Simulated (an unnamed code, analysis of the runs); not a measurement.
# Scatterers in a linear Se chain, part 3 of 5

Aim: how strongly do single defects scatter electrons in this chain?

unnamed code; DFT LDA, plane waves, PAW; relaxation of a chain's period (the session's first sound run).

So far. Step 2 (The relaxed wire): The cell's length comes to 2.336 Å with no moment. Step 3 (Bands of the perfect wire): At the computed energy nearest the Fermi level there are 3 channels a spin, and the thermal average gives 3.00 G₀.

## 4. Relaxation of the scattering region (continued)

Level of this step: DFT LDA, plane waves, PAW; relaxation of a junction in a chain, ends held (unnamed code).

Relaxation path (22 of 40):

```
step  energy less that of the first step (eV)  largest force component (eV/Å)
   1                                   0.0000                          0.7651
   3                                  -0.3341                          0.9994
   5                                  -0.9297                          0.3305
   7                                  -0.9962                          0.1692
   8                                  -1.0042                          0.1157
  10                                  -1.0265                          0.1977
  12                                  -1.0476                          0.1271
  14                                  -1.0619                          0.1133
  16                                  -1.1104                          0.1654
  18                                  -1.2077                          0.1301
  20                                  -1.2595                          0.1070
  21                                  -1.2408                          0.3808
  23                                  -1.2676                          0.0449
  25                                  -1.2762                          0.0153
  27                                  -1.2785                          0.0220
  29                                  -1.2803                          0.0457
  31                                  -1.2842                          0.0772
  33                                  -1.3079                          0.1042
  34                                  -1.3275                          0.1041
  36                                  -1.3596                          0.2301
  38                                  -1.3829                          0.0650
  40                                  -1.3845                          0.0292
```

Relaxation steps 21, 39 were tried and not accepted.

The atoms that moved most (Å):

```
atom     dx      dy      dz  length
Li15  0.000  -2.698  -1.049   2.894
 Se8  0.000  -1.263   1.285   1.802
 Se6  0.000  -1.393  -1.002   1.716
 Se7  0.000  -1.256  -1.077   1.654
Se10  0.000  -1.088   0.263   1.119
 Se9  0.000   0.265   0.637   0.690
 Se5  0.000   0.547  -0.029   0.548
```

The relaxed structure:

```cif
data_structure
_symmetry_space_group_name_H-M 'P 1'
_symmetry_Int_Tables_number 1
_cell_length_a 7.5000
_cell_length_b 7.5000
_cell_length_c 32.7002
_cell_angle_alpha 90.000
_cell_angle_beta 90.000
_cell_angle_gamma 90.000
_cell_volume 1839.39
loop_
_atom_site_label
_atom_site_type_symbol
_atom_site_fract_x
_atom_site_fract_y
_atom_site_fract_z
_atom_site_occupancy
Se1 Se 0.50000 0.50000 0.00000 1
Se2 Se 0.50000 0.50000 0.07143 1
Se3 Se 0.50000 0.50000 0.14286 1
Se4 Se 0.50000 0.50000 0.21429 1
Se5 Se 0.50000 0.57296 0.28484 1
Se6 Se 0.50000 0.31424 0.32650 1
Se7 Se 0.50000 0.33259 0.39564 1
Se8 Se 0.50000 0.33160 0.53931 1
Se9 Se 0.50000 0.53538 0.59092 1
Se10 Se 0.50000 0.35492 0.65090 1
Se11 Se 0.50000 0.50000 0.71429 1
Se12 Se 0.50000 0.50000 0.78571 1
Se13 Se 0.50000 0.50000 0.85714 1
Se14 Se 0.50000 0.50000 0.92857 1
Li15 Li 0.50000 0.46108 0.46792 1
```

This step gave:

* energy at zero smearing: -75557.7005 eV

The largest force component on a free atom ends at 0.029 eV/Å, under the limit of 0.03. Li ends nearest to Se at 2.53 Å and Se at 2.55 Å. 6 atoms of the wire itself, hydrogen apart, moved by over 0.45 Å, up to 1.80 Å.

## 5. Transmission between the leads, 15 atoms, defect Li placed at the side, top site

This step: DFT LDA, plane waves, PAW; transmission of a junction in a chain (unnamed code).

The cell is now read as a scatterer between two semi-infinite leads, named by two sites one period apart. The scattering states in its self-consistent potential are matched to the leads' states at each energy. One point across is taken, as for a wire in vacuum.

input.yaml

```yaml
crystal:
  lattice:
    - [7.5, 0.0, 0.0]
    - [0.0, 7.5, 0.0]
    - [0.0, 0.0, 32.7001899415]
  atoms:
    - { symbol: Se, position: [0.5, 0.5, 0.0] }
    - { symbol: Se, position: [0.5, 0.5, 0.071428571] }
    - { symbol: Se, position: [0.5, 0.5, 0.142857143] }
    - { symbol: Se, position: [0.5, 0.5, 0.214285714] }
    - { symbol: Se, position: [0.5, 0.5729598829, 0.2848360474] }
    - { symbol: Se, position: [0.5, 0.3142393941, 0.3264967527] }
    - { symbol: Se, position: [0.5, 0.332593577, 0.3956402421] }
    - { symbol: Se, position: [0.5, 0.3315964774, 0.5393060097] }
    - { symbol: Se, position: [0.5, 0.535384802, 0.5909190114] }
    - { symbol: Se, position: [0.5, 0.3549217369, 0.6508961737] }
    - { symbol: Se, position: [0.5, 0.5, 0.714285714] }
    - { symbol: Se, position: [0.5, 0.5, 0.785714286] }
    - { symbol: Se, position: [0.5, 0.5, 0.857142857] }
    - { symbol: Se, position: [0.5, 0.5, 0.928571429] }
    - { symbol: Li, position: [0.5, 0.4610756959, 0.4679240848] }
kpoints:
  mp_grid: { grid: [1, 1, 4] }
scf:
  occupations: { method: fermi_dirac, width: 0.05 }
hamiltonian:
  xc: lda
output:
  transmission:
    e_range: [-2, 2]
    de: 0.035
    kmesh: [1, 1]
    reduced_basis: true
    leads: [[13, 0]]
  dos: { projected: true, e_range: [-4, 3] }
  write_potential: true
  write_density: true
  volumetric_format: npy
```

Command:

```sh
$ dft run input.yaml --threads 4 --pin off --max-ram 8192MiB --backend cpu --events-out ev --progress --plain --runs-dir out
```

Numbers of over 12 decimals in the logs are rounded to 6 here.

Log:

```text
[...]
Crystal: 15 atoms, lattice volume = 1839.386 Å³
Basis set: ecut = 420 eV, 35973 PW (Γ)
Bands: 137, of which v1, the nominal top of the filled ones, is band 114 counted from 1 (113 counted from 0)
Symmetry: 2 space group operations
[...]
k-points: 3 of 4 (time reversal used)
[...]
SCF iter   1: F=—  HF=-75557.923629 eV  |F-HF|=—  |Δ(HF+E_count)|=         —  Δρ=4.49e-3  dr2=3.51e0  ethr=1.77e-3  ⟨swp⟩=6.0  Hψ=1604  notcnv=0  defer=20
[...]
SCF iter  13: F=-75557.764062 eV  HF=-75557.764062 eV  |F-HF|=3.21e-8  |Δ(HF+E_count)|=   5.91e-9  Δρ=7.42e-7  dr2=3.65e-8  ethr=4.41e-11  ⟨swp⟩=12.0  Hψ=1398  notcnv=0
SCF 1 converged in 13 iterations: F = -75557.764062 eV  dr2 = 3.65e-8
[...]
transmission: 41 of 246 steps passed
transmission: 82 of 246 steps passed
[...]
transmission: 246 of 246 steps passed
WARN: The output density's exchange-correlation potential varies sharply where the density is thin. Do not read a vacuum level from v_tot or v_xc, or from such a field of the output density. On a cell that repeats whose density bears no net charge and no dipole along the vacuum's axis use v_es (v_loc + v_h of the components); under efield.dipole_correction with no amplitude use v_es + v_field, which holds any externa [...]
SCF converged after 13 iterations
Free energy (F): -75557.764062 eV
[...]
Internal energy: -75557.641452 eV  (E = F + TS)
E sigma→0 (E₀):  -75557.702757 eV
Entropy (-TS):   -0.122610 eV (-8.174 meV/atom)
Fermi energy:    -2.718346 eV
[...]
--- Band table (eV) ---
  k-point 0: bands = [... 110 lower, -3.2888, -3.2020, -2.9320, -2.6931, -2.6022, -2.3075, -2.2729, -2.0762, ... 19 higher]
  k-point 1: bands = [... 110 lower, -3.2756, -3.2313, -2.8938, -2.6951, -2.6262, -2.3676, -2.2656, -2.0690, ... 19 higher]
  k-point 2: bands = [... 110 lower, -3.2611, -3.2576, -2.8540, -2.6978, -2.6550, -2.4201, -2.2588, -2.0649, ... 19 higher]
--- Transmission ---
  basis      : 497 plane waves across, 41 finite elements along
  points     : 1, standing for a mesh of 1 x 1
[...]
crystal 0  : Se1, at the sites [13, 0], period 2.3357 Å, over 18.69 Å; its Hamiltonian steps by up to 15.2 meV
[...]
filled         : 71.0 meV over the level at which it is neutral
    channels       : 3.000000e0 a spin
[...]
junction   : crystal 0 to crystal 0, -0.47 to 29.89 Å
    transmission   : 1.652154e-1 a spin
    error estimate : 3.771312e-5 a spin from the reduction of the transverse basis, at the most 6.555769e-5 at 1.465000 eV
    conductance    : 2.2096e13 S/m² at 300 K (2.2020e13 on every other energy)
    error estimate : 0.3 % from the energy spacing and 0.0 % from band edges of the leads and from resonances (wavevectors taken as independent; lower de), 0.0 % from the reduction of the transverse basis, 13.1 % from the steps of its leads' Hamiltonians or their offsets (lay more layers), 26.3 % from the distance to neutral
    resistance     : 4.2838e-2 Ω µm² beyond half of each lead's own
```

Run time: 54 s. Hardware: 4 threads of Arm Neoverse V1, shared host; peak memory 2.9 GiB; 3.4 min of CPU time.

Numbers from this step:

```yaml
energy_at_zero_smearing: -75557.7028 eV
transmission_at_the_energy_nearest_the_fermi_level_one_spin: 0.1652
step_of_the_lead_s_hamiltonian: 15.2 meV
conductance_of_the_junction: 0.1604 G₀
```

The transmission, one spin by energy, zero at the Fermi level:

energy (eV), transmission, one spin and a bar:
```
   -2.000      0.004 
   -1.895      0.005 
   -1.790      0.006 
   -1.685      0.007 
   -1.615      0.008 
   -1.510      0.007 
   -1.405      0.007 
   -1.300      0.007 
   -1.195      0.009 
   -1.090      0.010 
   -0.985      0.012 #
   -0.915      0.014 #
   -0.810      0.017 #
   -0.705      0.023 #
   -0.600      0.033 ##
   -0.495      0.051 ####
   -0.390      0.086 ######
   -0.285      0.146 ###########
   -0.215      0.193 ##############
   -0.110      0.223 #################
   -0.005      0.165 ############
    0.100      0.092 #######
    0.205      0.056 ####
    0.310      0.046 ###
    0.415      0.046 ###
    0.485      0.049 ###
    0.590      0.056 ####
    0.695      0.064 #####
    0.800      0.074 #####
    0.905      0.082 ######
    1.010      0.108 ########
    1.115      0.163 ############
    1.185      0.212 ################
    1.290      0.301 ######################
    1.395      0.378 ############################
    1.500      0.401 ##############################
    1.605      0.371 ############################
    1.710      0.325 ########################
    1.815      0.285 #####################
    1.885      0.261 ###################
```

The open channels of the lead, one spin by energy, zero at the Fermi level:

```
energy (eV)  open channels of the lead, one spin
      -2.00                                    3
      -1.90                                    3
      -1.79                                    3
      -1.69                                    3
      -1.58                                    3
      -1.48                                    3
      -1.37                                    3
      -1.23                                    3
      -1.12                                    3
      -1.02                                    3
      -0.92                                    3
      -0.81                                    3
      -0.70                                    3
      -0.60                                    3
      -0.49                                    3
      -0.39                                    3
      -0.28                                    3
      -0.18                                    3
      -0.07                                    3
      -0.01                                    3
       0.07                                    3
       0.17                                    3
       0.28                                    3
       0.38                                    3
       0.48                                    3
       0.59                                    3
       0.69                                    3
       0.80                                    3
       0.91                                    3
       1.01                                    1
       1.11                                    1
       1.22                                    1
       1.36                                    1
       1.47                                    1
       1.57                                    1
       1.68                                    1
       1.78                                    1
       1.89                                    1
       1.99                                    1
```

Projected DOS an atom over height of the atomic layer and energy from the Fermi level. Layers: Se Se Se Se Se Se Se Li Se Se Se Se Se Se Se (hydrogen named only where alone); broadened by a Gaussian of 0.15 eV, since few k-points sample the long cell.

Ten even steps from '_' (0.00 states/eV) to '@' (2.80 states/eV), each cell a mean:
```
______....::::________________
__________....________________
==--::..______________..::--==
====--::....______..::::--==++
::--------::::__..::------::::
::----::::----__::--::::----::
..::--....----__==--....----..
::__::::__::--__--::__::::__::
--__::--__..--__::..__--::__--
::::..--::__::__::__::::..--..
::==::----__**__::__----::--::
::::--..==__##__==__--::::::::
::::::..==__**__@@__--..--..::
::::::::::__--__**__::..::::::
::--..++::..::__--..::==..==::
====--**--::::__::::--++::==--
==::**++..::..__..::::++++::++
--****::__::..__..::__::****--
##%%++::--**::__..--::::++%%##
++==--==**@@--__::****==--==++
....__..::==..__..==--::..____
________..--..__::==......____
```
Columns: height of the atomic layer (Å) from 0 to 30.4 (not evenly spaced); rows upwards: energy from the Fermi level (eV) from -3.98 to 1.47.

By hand: the program gives 2.2096 × 10^13 S/m² over the cell's cross-section of 56.25 Å² = 5.625 × 10^-19 m², so one cell conducts 1.243 × 10^-5 S. Divided by G0 = 2e²/h = 7.748 × 10^-5 S this is 0.160 G0, a resistance of 80.5 kΩ.

The conductance is 0.160 G₀, with 3 channels a spin open in the lead. The lead's Hamiltonian steps by 15.2 meV, which the program lets pass, though it counts in the error estimate. The largest term of the program's error estimate is 26 %.

## 6. Conductance and thermopower from T(E), 15 atoms

This step: Landauer integrals over the computed T(E), interpolated linearly between its energies (analysis of the runs above).

Conductance and thermopower are moments of T(E) over the thermal window; sliding the window along E stands for a gate that leaves T(E) rigid.

Numbers from this step:

| Quantity | Value |
| --- | --- |
| conductance at 300 K, interpolated from T(E) | 0.1603 G₀ |
| thermopower at 300 K | 30.10 μV/K |
| Lorenz number over L0 | 0.9352 |

T(E) held rigid; rough near sharp steps of T(E). The conductance at 300 K by shift of the leads' level:

```
shift of the leads' level (eV)  conductance at 300 K (G₀)
                          -1.6                    0.00743
                          -1.4                    0.00726
                          -1.2                    0.00908
                          -1.0                     0.0118
                          -0.8                     0.0178
                          -0.6                     0.0338
                          -0.4                     0.0842
                          -0.2                      0.196
                           0.0                      0.160
                           0.2                     0.0602
                           0.4                     0.0466
                           0.6                     0.0570
                           0.8                     0.0738
                           1.0                      0.106
                           1.2                      0.226
                           1.4                      0.375
                           1.6                      0.371
```

T(E) held rigid; rough near sharp steps of T(E). Table of thermopower at 300 K by shift of the leads' level:

```
shift of the leads' level (eV)  thermopower at 300 K (μV/K)
                         -1.65                        -3.86
                         -1.55                         2.70
                         -1.45                        -1.04
                         -1.40                        -3.03
                         -1.30                        -8.52
                         -1.20                        -10.1
                         -1.10                        -9.38
                         -1.05                        -10.5
                         -0.95                        -13.4
                         -0.85                        -16.9
                         -0.75                        -21.2
                         -0.65                        -26.3
                         -0.60                        -29.0
                         -0.50                        -34.3
                         -0.40                        -37.0
                         -0.30                        -32.2
                         -0.20                        -16.5
                         -0.15                        -5.22
                         -0.05                         19.6
                          0.05                         37.1
                          0.15                         35.5
                          0.20                         27.6
                          0.30                         8.75
                          0.40                        -3.04
                          0.50                        -7.85
                          0.60                        -9.39
                          0.65                        -9.59
                          0.75                        -9.31
                          0.85                        -8.34
                          0.95                        -19.3
                          1.05                        -28.3
                          1.10                        -28.1
                          1.20                        -25.4
                          1.30                        -18.8
                          1.40                        -8.94
                          1.45                        -3.79
                          1.55                         4.49
                          1.65                         8.58
```

The two levels move by half the bias each and T(E) is held rigid. Table of current from the zero-bias T(E) by bias:

```
bias (V)  current from the zero-bias T(E) (μA)
   0.000                                     0
   0.100                                  1.24
   0.200                                  2.45
   0.300                                  3.61
   0.400                                  4.67
   0.500                                  5.59
   0.600                                  6.37
   0.700                                  7.03
   0.800                                  7.58
   0.900                                  8.05
   1.000                                  8.47
   1.100                                  8.85
   1.200                                  9.21
   1.300                                  9.56
   1.400                                  9.90
   1.500                                  10.2
   1.600                                  10.6
   1.700                                  11.0
   1.800                                  11.3
   1.900                                  11.7
   2.000                                  12.1
```

By hand, Mott's formula: S = −(π²k²T/3e) d ln T/dE, and π²k²T/3e = 7.33 μV/K × eV at 300 K. The computed T is 0.212 at -0.075 eV and 0.113 at +0.065 eV, so d ln T/dE ≈ -4.49 per eV and S ≈ 32.9 μV/K, against 30.1 from the integrals.

The thermopower is 30.1 μV/K. The Lorenz ratio is 0.94, where the Wiedemann-Franz law gives 1. Moving the level by up to 0.1 eV either way gives 7.3 to 39 μV/K.

[end of part 3 of 5]

[Logs are printed without paths, hosts, clocks, repeated set-up lines and the standing remarks that a program may print on its own settings, such as how far it seeks lower states.]

[Hosts, paths, dates, database ids (printed as entryN), source tags and the programs' standing remarks are cut or masked in the printed files.]
